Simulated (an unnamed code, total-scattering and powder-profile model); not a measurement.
# ScAlNi₃: G(r) from the structure

Space group Pm-3m (no. 221), a = 4.2348 Å.

| site | atom | x | y | z |
| --- | --- | --- | --- | --- |
| 3c | Ni | 1/2 | 1/2 | 0 |
| 1a | Sc | 0 | 0 | 0 |
| 1b | Al | 1/2 | 1/2 | 1/2 |

The structure is made up (other elements in a known structure type) and was relaxed with DFT (PBEsol) in that symmetry; it need not be stable.

Simulated PDF in the usual small-box form: Gaussian pair peaks weighted by bi bj/⟨b⟩² (atomic numbers for X-rays), the baseline −4πρ₀r, resolution damping and a Fourier cut at Qmax. Settings: X-ray weights (bi = Z), Uiso Ni 0.0047, Sc 0.0043, Al 0.0046 Å², Qmax 18 Å⁻¹, Qdamp 0.045 Å⁻¹, Qbroad 0.01 Å⁻¹, δ₂ 0 Å², r up to 10.0 Å.

Q: Where are the maxima of G(r), and which pairs make the first ones?

| maximum (Å) | G (Å⁻²) | heaviest pairs near it |
| --- | --- | --- |
| 2.13 | 1.1 | Ni–Al 2.117 Å, 2 per Ni on average |
| 2.99 | 12.5 | Ni–Ni 2.994 Å, 8 per Ni on average; Ni–Sc 2.994 Å, 4 per Ni on average |
| 3.73 | -1.2 | Sc–Al 3.667 Å, 8 per Sc on average |
| 4.22 | 2.0 | Ni–Ni 4.235 Å, 6 per Ni on average; Sc–Sc 4.235 Å, 6 per Sc on average |

Weights bi bj/⟨b⟩² an atom pair: Ni–Ni 1.41, Ni–Sc 1.06, Ni–Al 0.65, Sc–Sc 0.79, Sc–Al 0.49, Al–Al 0.30.

Maxima of clear prominence from the shortest distance on, r in Å (G in Å⁻²): 2.13 (1.1), 2.54 (-1.5), 2.99 (12.5), 3.73 (-1.2), 4.22 (2.0), 4.74 (1.8), 5.19 (13.2), 5.59 (-3.8), 5.97 (3.3), 6.71 (7.3), 7.45 (-1.5), 7.92 (14.9), 8.98 (7.0), 9.47 (3.3), 9.89 (1.6).

Measured cost: 15 s on 4 threads of Arm Neoverse V2, shared host (unnamed code, cell relaxation, PBEsol, spin-polarised, ScAlNi3, 5 atoms, k-mesh 7×7×7, cutoff 420 eV).

[A formula made up here can match a known compound.]
